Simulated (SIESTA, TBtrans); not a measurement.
# Transport through 5 atomic layers of AlP(001), P-terminated, between Fe(100) leads (relaxed at zero bias, lead layers held), part 2 of 3

Which level of theory is enough for the transmission of 5 atomic layers of AlP(001), P-terminated, between Fe(100) leads (relaxed at zero bias, lead layers held)? The current runs along the third cell vector; the first and last atoms are layers of the leads.

SIESTA 5.4.2 and TBtrans 5.4.2; PBE, numerical atomic orbitals (DZP), PseudoDojo norm-conserving files converted to PSML; other levels are named step by step (the session's first sound run).

So far. Step 2 (Relaxing the channel): The path lists 12 of the run's 13 geometries; the energy of the last one is missing from the table. From the first geometry to the last the energy changes by -0.616 eV. Step 3 (The electrode): SIESTA lists orbital radii in bohr. The longest on the lead's atoms, 6.58 bohr, is 3.48 Å, so two such orbitals overlap up to 6.96 Å; the nearest atoms of layers two apart are 10.11 Å apart.

**4. The junction at zero bias, case PBE, DZP, periodic**

This step: PBE, numerical atomic orbitals (DZP), PseudoDojo norm-conserving files converted to PSML; periodic run of the junction (SIESTA 5.4.2).

System of this step: 5 atomic layers of AlP(001), P-terminated, between Fe(100) leads as built, then relaxed. The cell holds 39 atoms: 34 Fe, 3 P and 2 Al. Cell: a = 4.002 Å, b = 4.002 Å, c = 30.911 Å, α = 90.0°, β = 90.0°, γ = 90.0°. Regions: left electrode layer, 12 atoms (12 Fe); scattering region, 15 atoms (10 Fe, 3 P and 2 Al); right electrode layer, 12 atoms (12 Fe). The structure's axis is c.

The junction runs as a periodic cell, and its Hamiltonian is saved for the transmission.

DEV.fdf reads:

```
SystemLabel DEV
NumberOfAtoms 39
NumberOfSpecies 3
%block ChemicalSpeciesLabel
  1 26 Fe
  2 15 P
  3 13 Al
%endblock ChemicalSpeciesLabel
LatticeConstant 1.0 Ang
%block LatticeVectors
  4.002224 0.000000 0.000000
  0.000000 4.002224 0.000000
  0.000000 0.000000 30.910825
%endblock LatticeVectors
AtomicCoordinatesFormat Ang
%block AtomicCoordinatesAndAtomicSpecies
  0.000000 0.000000 0.707500 1
  2.001112 2.001112 0.707500 1
  2.001112 0.000000 2.122500 1
  0.000000 2.001112 2.122500 1
  0.000000 0.000000 3.537500 1
  2.001112 2.001112 3.537500 1
  2.001112 0.000000 4.952500 1
  0.000000 2.001112 4.952500 1
  0.000000 0.000000 6.367500 1
  2.001112 2.001112 6.367500 1
  2.001112 0.000000 7.782500 1
  0.000000 2.001112 7.782500 1
  -0.000000 -0.000000 9.234986 1
  2.001112 2.001112 9.237767 1
  2.001112 -0.000000 10.705473 1
  0.000000 2.001113 10.673473 1
  -0.000000 0.000000 11.808054 2
  2.001112 0.000000 13.361672 3
  2.001112 2.001112 14.748331 2
  -0.000000 2.001112 16.134992 3
  -0.000000 -0.000000 17.691949 2
  2.001112 0.000000 18.833935 1
  -0.000000 2.001112 18.790593 1
  0.000000 -0.000000 20.250594 1
  2.001112 2.001112 20.251669 1
  2.001112 0.000000 21.694161 1
  -0.000000 2.001112 21.700960 1
  0.000000 0.000000 23.128325 1
  2.001112 2.001112 23.128325 1
  2.001112 0.000000 24.543325 1
  0.000000 2.001112 24.543325 1
  0.000000 0.000000 25.958325 1
  2.001112 2.001112 25.958325 1
  2.001112 0.000000 27.373325 1
  0.000000 2.001112 27.373325 1
  0.000000 0.000000 28.788325 1
  2.001112 2.001112 28.788325 1
  2.001112 0.000000 30.203325 1
  0.000000 2.001112 30.203325 1
%endblock AtomicCoordinatesAndAtomicSpecies
%block DM.InitSpin
  1 2.50
  2 2.50
  3 2.50
  4 2.50
  5 2.50
  6 2.50
  7 2.50
  8 2.50
  9 2.50
  10 2.50
  11 2.50
  12 2.50
  13 2.50
  14 2.50
  15 2.50
  16 2.50
  22 2.50
  23 2.50
  24 2.50
  25 2.50
  26 2.50
  27 2.50
  28 2.50
  29 2.50
  30 2.50
  31 2.50
  32 2.50
  33 2.50
  34 2.50
  35 2.50
  36 2.50
  37 2.50
  38 2.50
  39 2.50
%endblock DM.InitSpin
XC.Functional GGA
XC.Authors PBE
PAO.BasisSize DZP
PAO.EnergyShift 0.01 Ry
PAO.SplitNorm 0.15
Mesh.Cutoff 300 Ry
ElectronicTemperature 300 K
Spin polarized
MaxSCFIterations 200
SCF.MustConverge true
SCF.DM.Tolerance 0.0001
SCF.H.Tolerance 0.001 eV
SCF.Mixer.Method Pulay
SCF.Mixer.Weight 0.05
SCF.Mixer.History 10
WriteMullikenPop 1
%block kgrid.MonkhorstPack
  6 0 0 0.0
  0 6 0 0.0
  0 0 2 0.0
%endblock kgrid.MonkhorstPack
%block TS.Elecs
  Left
  Right
%endblock TS.Elecs
%block TS.Elec.Left
  HS ELEC.TSHS
  DM-init bulk
  chemical-potential Left
  semi-inf-direction -A3
  electrode-position 1
  bulk true
  Eta 0.0001 eV
  Out-of-core true
  tbt.Out-of-core false
%endblock TS.Elec.Left
%block TS.Elec.Right
  HS ELEC.TSHS
  DM-init bulk
  chemical-potential Right
  semi-inf-direction +A3
  electrode-position end -1
  bulk true
  Eta 0.0001 eV
  Out-of-core true
  tbt.Out-of-core false
%endblock TS.Elec.Right
%block TS.ChemPots
  Left
  Right
%endblock TS.ChemPots
%block TS.ChemPot.Left
  mu V/2
  contour.eq
    begin
      C-Left
      T-Left
    end
%endblock TS.ChemPot.Left
%block TS.Contour.C-Left
  part circle
  from -110.0 eV + V/2 to -10 kT + V/2
  points 40
  method g-legendre
%endblock TS.Contour.C-Left
%block TS.Contour.T-Left
  part tail
  from prev to inf
  points 10
  method g-fermi
%endblock TS.Contour.T-Left
%block TS.ChemPot.Right
  mu -V/2
  contour.eq
    begin
      C-Right
      T-Right
    end
%endblock TS.ChemPot.Right
%block TS.Contour.C-Right
  part circle
  from -110.0 eV - V/2 to -10 kT - V/2
  points 40
  method g-legendre
%endblock TS.Contour.C-Right
%block TS.Contour.T-Right
  part tail
  from prev to inf
  points 10
  method g-fermi
%endblock TS.Contour.T-Right
TS.Elecs.Neglect.Principal true
TS.Contours.Eq.Pole 2.5 eV
%block TS.Contours.nEq
  neq
%endblock TS.Contours.nEq
%block TS.Contour.nEq.neq
  part line
  from -|V|/2 - 5 kT to |V|/2 + 5 kT
  delta 0.02 eV
  method mid-rule
%endblock TS.Contour.nEq.neq
Diag.ParallelOverK true
SaveElectrostaticPotential true
DM.UseSaveDM true
SolutionMethod diagon
TS.HS.Save true
```

Command:

```sh
$ OMP_NUM_THREADS=1 mpirun -n 4 siesta DEV.fdf > periodic.scf0.out
```

Output:

```text
[set-up: chosen lines alone; mixer, timer, moment and ruler lines and repeats of a warning are left out throughout]
                           *  WELCOME TO SIESTA  *
reinit: Reading from file DEV.fdf
reinit: System Label: DEV
Semicore shell(s) with  8 electrons included in the valence for Fe
# WARNING: This information might be incomplete!
siesta: System type = bulk
initatomlists: Number of atoms, orbitals, and projectors:     39   711   702
redata: Spin configuration                          = collinear
redata: Mesh Cutoff                                 =   300.0000 Ry
redata: Max. number of SCF Iter                     =      200
Total number of electrons:   565.000000
siesta: k-grid: Number of k-points = 46
Attempting to read DM from file... Failed...
InitMesh: MESH = 48 x 48 x 324 = 746496
InitMesh: Mesh cutoff (required, used) =   300.000   303.648 Ry
[...]
iscf     Eharris(eV)        E_KS(eV)     FreeEng(eV)     dDmax    Ef(eV) dHmax(eV)
   scf:    1  -115848.768694  -116405.390451  -116405.465768  0.663669 -2.308071 65.328953
   scf:    2   -86578.933683  -106986.678284  -106986.790495  0.733604 -3.009407591.846589
   scf:    3  -112962.338436  -116265.514489  -116265.584372  0.731981 -2.891764122.772458
   scf:    4  -116441.494865  -116476.423330  -116476.495253  0.126552 -2.997746 55.231184
   scf:    5  -116147.245654  -116415.092141  -116415.169683  0.086587 -3.135465 88.789420
   scf:    6  -116578.788002  -116571.764853  -116571.836999  0.078121 -3.307402 17.466825
   scf:    7  -116588.173928  -116587.392125  -116587.468614  0.076804 -3.613567 17.751208
   scf:    8  -116584.822112  -116592.070278  -116592.149432  0.076405 -3.805414 22.876157
   scf:    9  -116622.136477  -116614.040587  -116614.128352  0.087232 -4.405831 11.757366
   scf:   10  -116621.107235  -116619.487891  -116619.580050  0.022284 -4.510544  3.352394
   scf:   11  -116619.652533  -116619.742900  -116619.835319  0.012215 -4.523595  1.436124
   scf:   12  -116619.850146  -116619.819520  -116619.912014  0.004844 -4.530461  0.570269
[... 39 further cycles ...]
   scf:   52  -116620.196423  -116620.196419  -116620.286475  0.000049 -4.557132  0.005946
   scf:   53  -116620.196423  -116620.196421  -116620.286478  0.000173 -4.557171  0.004948
   scf:   54  -116620.196424  -116620.196423  -116620.286479  0.000043 -4.557188  0.004670
   scf:   55  -116620.196434  -116620.196428  -116620.286481  0.000066 -4.557194  0.004356
   scf:   56  -116620.196444  -116620.196436  -116620.286485  0.000172 -4.557259  0.002872
   scf:   57  -116620.196438  -116620.196437  -116620.286485  0.000011 -4.557253  0.003278
   scf:   58  -116620.196445  -116620.196440  -116620.286488  0.000198 -4.557313  0.002382
   scf:   59  -116620.196445  -116620.196442  -116620.286489  0.000269 -4.557385  0.001944
   scf:   60  -116620.196447  -116620.196444  -116620.286489  0.000093 -4.557416  0.001237
   scf:   61  -116620.196447  -116620.196446  -116620.286489  0.000041 -4.557434  0.001488
   scf:   62  -116620.196455  -116620.196450  -116620.286490  0.000079 -4.557434  0.001384
   scf:   63  -116620.196455  -116620.196453  -116620.286491  0.000033 -4.557450  0.000880
SCF Convergence by DM+H criterion
max |DM_out - DM_in|         :     0.0000332388
max |H_out - H_in|      (eV) :     0.0008799880
SCF cycle converged after 63 iterations
[...]
siesta: E_KS(eV) =          -116620.1965
[...]
Max    0.294635    constrained
[...]
[... cut ...]
[...]
siesta: Final energy (eV):
siesta:  Band Struct. =  -19957.888229
siesta:       Kinetic =   53570.667317
siesta:       Hartree =  185084.312562
siesta:         Edftu =       0.000000
siesta:       Eso     =       0.000000
siesta:    Ext. field =       0.000000
siesta:         Exch. =  -15766.398701
siesta:         Corr. =    -918.438317
siesta:     Bulk bias =       0.000000
siesta:   Exch.-corr. =  -16684.837018
siesta:  Ion-electron = -426931.846225
siesta:       Ion-ion =   88341.506911
siesta:       Ekinion =       0.000000
siesta: D3 dispersion =       0.000000
siesta:         Total = -116620.196453
siesta:         Fermi =      -4.557450
[...]
WARNING: BASIS_ENTHALPY and BASIS_HARRIS_ENTHALPY files are deprecated. They will be removed in future releases.
[...]
Job completed
Job completed
```

Elapsed: 32 min, on 4 MPI ranks of Arm Neoverse V2, shared host; peak memory 1.7 GiB.

Numbers from this step:

```
free energy  : -116620.2865 eV
Fermi energy : -4.557 eV
orbitals     : 711
```

Mulliken moment by element, in μB:

| element | atoms | mean | spread (r.m.s.) | least | largest |
| --- | --- | --- | --- | --- | --- |
| Fe | 34 | 2.24 | 0.11 | 1.90 | 2.43 |
| P | 3 | -0.07 | 0.04 | -0.10 | -0.01 |
| Al | 2 | -0.04 | 0.00 | -0.04 | -0.04 |

The atoms farthest from the mean of their element:

| atom | x, y, z (Å) | Mulliken moment (μB) |
| --- | --- | --- |
| Fe23 | 0.00, 2.00, 18.79 | 1.90 |
| Fe15 | 2.00, 0.00, 10.71 | 1.91 |
| Fe13 | 0.00, 0.00, 9.23 | 2.43 |
| Fe14 | 2.00, 2.00, 9.24 | 2.41 |
| Fe24 | 0.00, 0.00, 20.25 | 2.41 |
| Fe25 | 2.00, 2.00, 20.25 | 2.39 |
| Fe26 | 2.00, 0.00, 21.69 | 2.38 |
| Fe12 | 0.00, 2.00, 7.78 | 2.37 |

This run is periodic; the leads' self-energies come in only at the next step.

**5. T(E) at 0 V, case PBE, DZP, periodic**

This step: PBE, numerical atomic orbitals (DZP), PseudoDojo norm-conserving files converted to PSML; Hamiltonian of the periodic cell between leads' self-energies (TBtrans 5.4.2).

With the Hamiltonian fixed, the transmission follows on an energy grid along the real axis; no further self-consistency is needed.

TBT.fdf reads:

```
TS.Voltage 0 eV
TBT.HS DEV.TSHS
%block TBT.k
  12 0 0 0.0
  0 12 0 0.0
  0 0 1 0.0
%endblock TBT.k
%block TBT.Contour.line
  from -1.02 eV to 1.02 eV
  delta 0.04 eV
  method mid-rule
%endblock TBT.Contour.line
TBT.T.Bulk true
TBT.DOS.Gf true
TBT.T.Eig 0
TBT.Elecs.Eta 0.0001 eV
%include DEV.fdf
```

Command:

```sh
$ OMP_NUM_THREADS=1 mpirun -n 4 tbtrans TBT.fdf > periodic.tbt0.out
```

Output:

```text
[set-up: chosen lines alone; mixer, timer, moment and ruler lines and repeats of a warning are left out throughout]
                           *  WELCOME TO TBtrans  *
reinit: Reading from file TBT.fdf
reinit: System Label: DEV
tbt: Number of transport k-points = 74
tbt: Electronic temperature (reference)             =  300.0000 K
tbt: No applied bias
tbt:           >> Electrodes <<
tbt: >> Left
tbt:   Chemical shift                               =    0.000000 eV
tbt:   Electronic temperature                       =  300.000000 K
tbt:   Electrode self-energy imaginary Eta          =  0.1000E-03 eV
tbt: >> Right
tbt:   Chemical shift                               =    0.000000 eV
tbt:   Electronic temperature                       =  300.000000 K
tbt:   Electrode self-energy imaginary Eta          =  0.1000E-03 eV
ts:              >> TBtrans contour <<
 Left principal cell is perfect!
 Right principal cell is perfect!
Region (15): [A]-device
  [ 13 -- 27 ]
  [ 1 -- 12 ]
  [ 13 -- 18 ]
  [ 28 -- 39 ]
  [ 20 -- 27 ]
Region (3): [TRI] device region
tbt: [memory] sum of electrode and sparse: 20.140 MB
tbt: Estimated file size of DEV.TBT_UP.nc: 10.290 MB
[...]
Currents (ensure entire Fermi function window):
Left -> Right, V [V] / I [A]:  0.00000     V /  0.00000     A
Left -> Right, V [V] / P [W]:  0.00000     V /  0.00000     W
[...]
tbt: Estimated file size of DEV.TBT_DN.nc: 10.290 MB
[...]
Currents (ensure entire Fermi function window):
Left -> Right, V [V] / I [A]:  0.00000     V /  0.00000     A
Left -> Right, V [V] / P [W]:  0.00000     V /  0.00000     W
```

Run time: 32 min. Hardware: 4 MPI ranks; peak memory 0.34 GiB.

Numbers from this step:

```
transmission of spin up   : 0.2144
transmission of spin down : 0.2609
open channels, spin up    : 4.037
open channels, spin down  : 1.735
conductance               : 0.2195 G₀
conductance per area      : 1.06e14 S/m²
```

Each spin. The transmission by energy, zero at the Fermi level:

| energy (eV) | up | down |
| --- | --- | --- |
| -1.000 | 0.172 | 0.165 |
| -0.920 | 0.227 | 0.155 |
| -0.880 | 0.180 | 0.186 |
| -0.800 | 0.152 | 0.216 |
| -0.720 | 0.135 | 0.211 |
| -0.640 | 0.107 | 0.211 |
| -0.600 | 0.111 | 0.209 |
| -0.520 | 0.131 | 0.202 |
| -0.440 | 0.195 | 0.196 |
| -0.360 | 0.192 | 0.207 |
| -0.320 | 0.229 | 0.200 |
| -0.240 | 0.256 | 0.212 |
| -0.160 | 0.236 | 0.159 |
| -0.120 | 0.221 | 0.218 |
| -0.040 | 0.202 | 0.180 |
| 0.000 | 0.214 | 0.261 |
| 0.040 | 0.259 | 0.223 |
| 0.120 | 0.174 | 0.207 |
| 0.160 | 0.184 | 0.184 |
| 0.240 | 0.239 | 0.164 |
| 0.320 | 0.245 | 0.144 |
| 0.360 | 0.169 | 0.0965 |
| 0.440 | 0.176 | 0.0926 |
| 0.520 | 0.158 | 0.0992 |
| 0.600 | 0.151 | 0.113 |
| 0.640 | 0.156 | 0.112 |
| 0.720 | 0.177 | 0.118 |
| 0.800 | 0.181 | 0.130 |
| 0.880 | 0.196 | 0.127 |
| 0.920 | 0.195 | 0.145 |
| 1.000 | 0.237 | 0.136 |

At the mean Fermi level; k in fractions of b1, b2. Transmission by k, spin up, the first 40 of 74 rows:

| k1 | k2 | weight | t |
| --- | --- | --- | --- |
| -0.4167 | 0 | 0.01389 | 0.06953 |
| -0.3333 | 0 | 0.01389 | 0.1097 |
| -0.25 | 0 | 0.01389 | 0.1688 |
| -0.1667 | 0 | 0.01389 | 0.02914 |
| -0.08333 | 0 | 0.01389 | 0.5176 |
| 0 | 0 | 0.006944 | 0.6894 |
| 0.5 | 0 | 0.006944 | 0.06425 |
| -0.4167 | 0.08333 | 0.01389 | 0.07645 |
| -0.3333 | 0.08333 | 0.01389 | 0.1166 |
| -0.25 | 0.08333 | 0.01389 | 0.2268 |
| -0.1667 | 0.08333 | 0.01389 | 0.05428 |
| -0.08333 | 0.08333 | 0.01389 | 0.428 |
| 0 | 0.08333 | 0.01389 | 0.5169 |
| 0.08333 | 0.08333 | 0.01389 | 0.428 |
| 0.1667 | 0.08333 | 0.01389 | 0.05428 |
| 0.25 | 0.08333 | 0.01389 | 0.2268 |
| 0.3333 | 0.08333 | 0.01389 | 0.1166 |
| 0.4167 | 0.08333 | 0.01389 | 0.07645 |
| 0.5 | 0.08333 | 0.01389 | 0.06971 |
| -0.4167 | 0.1667 | 0.01389 | 0.1163 |
| -0.3333 | 0.1667 | 0.01389 | 0.3979 |
| -0.25 | 0.1667 | 0.01389 | 0.4573 |
| -0.1667 | 0.1667 | 0.01389 | 0.5642 |
| -0.08333 | 0.1667 | 0.01389 | 0.05216 |
| 0 | 0.1667 | 0.01389 | 0.02981 |
| 0.08333 | 0.1667 | 0.01389 | 0.05216 |
| 0.1667 | 0.1667 | 0.01389 | 0.5642 |
| 0.25 | 0.1667 | 0.01389 | 0.4573 |
| 0.3333 | 0.1667 | 0.01389 | 0.3979 |
| 0.4167 | 0.1667 | 0.01389 | 0.1163 |
| 0.5 | 0.1667 | 0.01389 | 0.04226 |
| -0.4167 | 0.25 | 0.01389 | 0.1853 |
| -0.3333 | 0.25 | 0.01389 | 0.6011 |
| -0.25 | 0.25 | 0.01389 | 0.9564 |
| -0.1667 | 0.25 | 0.01389 | 0.4026 |
| -0.08333 | 0.25 | 0.01389 | 0.2304 |
| 0 | 0.25 | 0.01389 | 0.1718 |
| 0.08333 | 0.25 | 0.01389 | 0.2304 |
| 0.1667 | 0.25 | 0.01389 | 0.4026 |
| 0.25 | 0.25 | 0.01389 | 0.9564 |

Mulliken DOS an atom, spin up over height of the atomic layer and energy from the Fermi level.

Values in states/eV, 22 rows by 10 columns, each cell a mean:
```
0.40 0.25 0.22 0.12 0.06 0.12 0.24 0.26 0.22 1.22
0.36 0.19 0.13 0.10 0.06 0.10 0.13 0.20 0.21 1.12
0.35 0.17 0.10 0.09 0.05 0.09 0.10 0.18 0.21 1.03
0.37 0.20 0.12 0.09 0.05 0.09 0.14 0.22 0.25 0.97
0.38 0.16 0.09 0.07 0.04 0.07 0.09 0.18 0.22 0.88
0.46 0.26 0.18 0.09 0.05 0.09 0.19 0.28 0.27 0.90
0.46 0.26 0.16 0.08 0.05 0.08 0.15 0.26 0.27 0.87
0.66 0.29 0.16 0.11 0.06 0.11 0.15 0.32 0.34 0.87
0.56 0.32 0.16 0.15 0.05 0.15 0.16 0.35 0.42 1.02
0.61 0.29 0.13 0.10 0.05 0.10 0.14 0.35 0.69 1.77
0.67 0.53 0.24 0.12 0.05 0.11 0.20 0.55 1.14 2.97
0.66 0.44 0.15 0.10 0.05 0.10 0.15 0.53 1.27 3.26
0.74 0.52 0.15 0.11 0.05 0.10 0.15 0.61 1.35 3.37
0.86 0.60 0.15 0.11 0.05 0.11 0.15 0.68 1.42 3.33
0.99 0.70 0.15 0.11 0.05 0.11 0.14 0.77 1.46 3.16
1.10 0.79 0.14 0.10 0.05 0.10 0.14 0.90 1.59 3.43
1.20 0.81 0.13 0.09 0.04 0.09 0.13 0.92 1.91 4.05
1.14 0.81 0.13 0.08 0.04 0.08 0.13 0.87 1.20 2.18
1.30 0.90 0.14 0.08 0.05 0.08 0.14 0.97 1.15 1.80
1.35 1.18 0.15 0.09 0.05 0.08 0.16 1.26 1.83 3.32
1.91 1.49 0.17 0.10 0.06 0.09 0.17 1.45 1.89 3.18
2.90 1.40 0.16 0.09 0.06 0.09 0.17 1.40 2.49 3.41
```
Columns: height of the atomic layer (Å) from 9.24 to 21.7 (not evenly spaced); rows upwards: energy from the Fermi level (eV) from -1 to 1.

At the mean Fermi level; k in fractions of b1, b2. Transmission by k, spin down, the first 40 of 74 rows:

| k1 | k2 | weight | t |
| --- | --- | --- | --- |
| -0.4167 | 0 | 0.01389 | 0.5159 |
| -0.3333 | 0 | 0.01389 | 0.0171 |
| -0.25 | 0 | 0.01389 | 0.6151 |
| -0.1667 | 0 | 0.01389 | 0.2896 |
| -0.08333 | 0 | 0.01389 | 0.04879 |
| 0 | 0 | 0.006944 | 0.0129 |
| 0.5 | 0 | 0.006944 | 0.8345 |
| -0.4167 | 0.08333 | 0.01389 | 0.2816 |
| -0.3333 | 0.08333 | 0.01389 | 0.01141 |
| -0.25 | 0.08333 | 0.01389 | 0.4565 |
| -0.1667 | 0.08333 | 0.01389 | 0.3537 |
| -0.08333 | 0.08333 | 0.01389 | 0.0646 |
| 0 | 0.08333 | 0.01389 | 0.06608 |
| 0.08333 | 0.08333 | 0.01389 | 0.0646 |
| 0.1667 | 0.08333 | 0.01389 | 0.3537 |
| 0.25 | 0.08333 | 0.01389 | 0.4565 |
| 0.3333 | 0.08333 | 0.01389 | 0.01141 |
| 0.4167 | 0.08333 | 0.01389 | 0.2816 |
| 0.5 | 0.08333 | 0.01389 | 0.9742 |
| -0.4167 | 0.1667 | 0.01389 | 0.07431 |
| -0.3333 | 0.1667 | 0.01389 | 0.03775 |
| -0.25 | 0.1667 | 0.01389 | 0.3449 |
| -0.1667 | 0.1667 | 0.01389 | 0.6963 |
| -0.08333 | 0.1667 | 0.01389 | 0.3176 |
| 0 | 0.1667 | 0.01389 | 0.2801 |
| 0.08333 | 0.1667 | 0.01389 | 0.3176 |
| 0.1667 | 0.1667 | 0.01389 | 0.6963 |
| 0.25 | 0.1667 | 0.01389 | 0.3449 |
| 0.3333 | 0.1667 | 0.01389 | 0.03775 |
| 0.4167 | 0.1667 | 0.01389 | 0.07431 |
| 0.5 | 0.1667 | 0.01389 | 0.4642 |
| -0.4167 | 0.25 | 0.01389 | 0.0128 |
| -0.3333 | 0.25 | 0.01389 | 4.47e-4 |
| -0.25 | 0.25 | 0.01389 | 0.9492 |
| -0.1667 | 0.25 | 0.01389 | 0.3081 |
| -0.08333 | 0.25 | 0.01389 | 0.5274 |
| 0 | 0.25 | 0.01389 | 0.8852 |
| 0.08333 | 0.25 | 0.01389 | 0.5274 |
| 0.1667 | 0.25 | 0.01389 | 0.3081 |
| 0.25 | 0.25 | 0.01389 | 0.9492 |

Mulliken DOS an atom, spin down over height of the atomic layer and energy from the Fermi level.

Ten even steps from '_' (0.0 states/eV) to '@' (7.9 states/eV), each cell a mean:
```
..________________..
..________________..
__________________..
____________________
__________________..
__________________..
________________..++
__..__________..::++
__..____________..==
__..______________..
__..__________..__..
..::__________::....
....__________..__..
....__________..__--
..____________..--@@
....____________..--
..________________::
..________________::
..______________..::
::::__________....::
....__________....--
....____________..--
```
Columns: height of the atomic layer (Å) from 9.24 to 21.7 (not evenly spaced); rows upwards: energy from the Fermi level (eV) from -1 to 1.

Each spin. The open channels of the lead by energy, zero at the Fermi level:

| energy (eV) | up | down |
| --- | --- | --- |
| -1.000 | 5.36 | 4.30 |
| -0.920 | 5.60 | 5.11 |
| -0.880 | 5.33 | 5.26 |
| -0.800 | 5.14 | 5.37 |
| -0.720 | 4.79 | 5.26 |
| -0.640 | 4.62 | 4.96 |
| -0.600 | 4.65 | 4.98 |
| -0.520 | 4.62 | 4.15 |
| -0.440 | 4.48 | 4.02 |
| -0.360 | 4.62 | 3.49 |
| -0.320 | 4.40 | 3.27 |
| -0.240 | 4.23 | 2.40 |
| -0.160 | 4.06 | 2.04 |
| -0.120 | 4.20 | 1.93 |
| -0.040 | 4.15 | 1.73 |
| 0.000 | 4.04 | 1.73 |
| 0.040 | 3.92 | 1.73 |
| 0.120 | 3.10 | 1.73 |
| 0.160 | 2.96 | 1.68 |
| 0.240 | 2.46 | 1.57 |
| 0.320 | 2.08 | 1.40 |
| 0.360 | 2.01 | 1.57 |
| 0.440 | 1.98 | 1.79 |
| 0.520 | 2.08 | 1.91 |
| 0.600 | 2.13 | 1.83 |
| 0.640 | 2.13 | 2.00 |
| 0.720 | 2.19 | 2.19 |
| 0.800 | 2.19 | 2.52 |
| 0.880 | 2.27 | 3.16 |
| 0.920 | 2.27 | 3.36 |
| 1.000 | 2.27 | 3.75 |

Each spin; device region. The density of states by energy, zero at the Fermi level; read off at these points; values in states/eV:

| energy (eV) | up | down |
| --- | --- | --- |
| -1.000 | 23.7 | 15.2 |
| -0.920 | 26.6 | 14.4 |
| -0.800 | 23.4 | 20.6 |
| -0.720 | 12.7 | 12.1 |
| -0.600 | 12.4 | 11.2 |
| -0.520 | 18.2 | 10.2 |
| -0.480 | 20.2 | 14.2 |
| -0.440 | 16.3 | 11.3 |
| -0.320 | 14.8 | 41.9 |
| -0.240 | 14.3 | 12.7 |
| -0.160 | 13.9 | 9.76 |
| -0.040 | 12.8 | 16.0 |
| 0.000 | 12.5 | 11.5 |
| 0.040 | 13.3 | 8.78 |
| 0.160 | 6.63 | 8.99 |
| 0.240 | 6.04 | 12.4 |
| 0.320 | 5.67 | 19.1 |
| 0.440 | 4.65 | 24.7 |
| 0.520 | 5.02 | 6.49 |
| 0.600 | 3.89 | 6.80 |
| 0.720 | 4.69 | 5.74 |
| 0.800 | 4.24 | 7.91 |
| 0.920 | 4.65 | 8.68 |
| 1.000 | 5.47 | 10.8 |

The conductance is 0.220 G0. By hand: With G0 = 2e²/h = 77.48 µS, G = 0.220 × 77.48 µS = 17.0 µS, a resistance of 58.8 kΩ a cell. Per area that is a resistance of 0.00942 Ω µm².

[end of part 2 of 3]

[Logs are printed without paths, hosts, clocks, repeated set-up lines and the standing remarks that a program may print on its own settings, such as how far it seeks lower states.]

[Hosts, paths, dates, database ids (printed as entryN), source tags and the programs' standing remarks are cut or masked in the printed files.]

[The hand estimate by Mott's formula is printed only where it lies within 25 % of the full integral.]
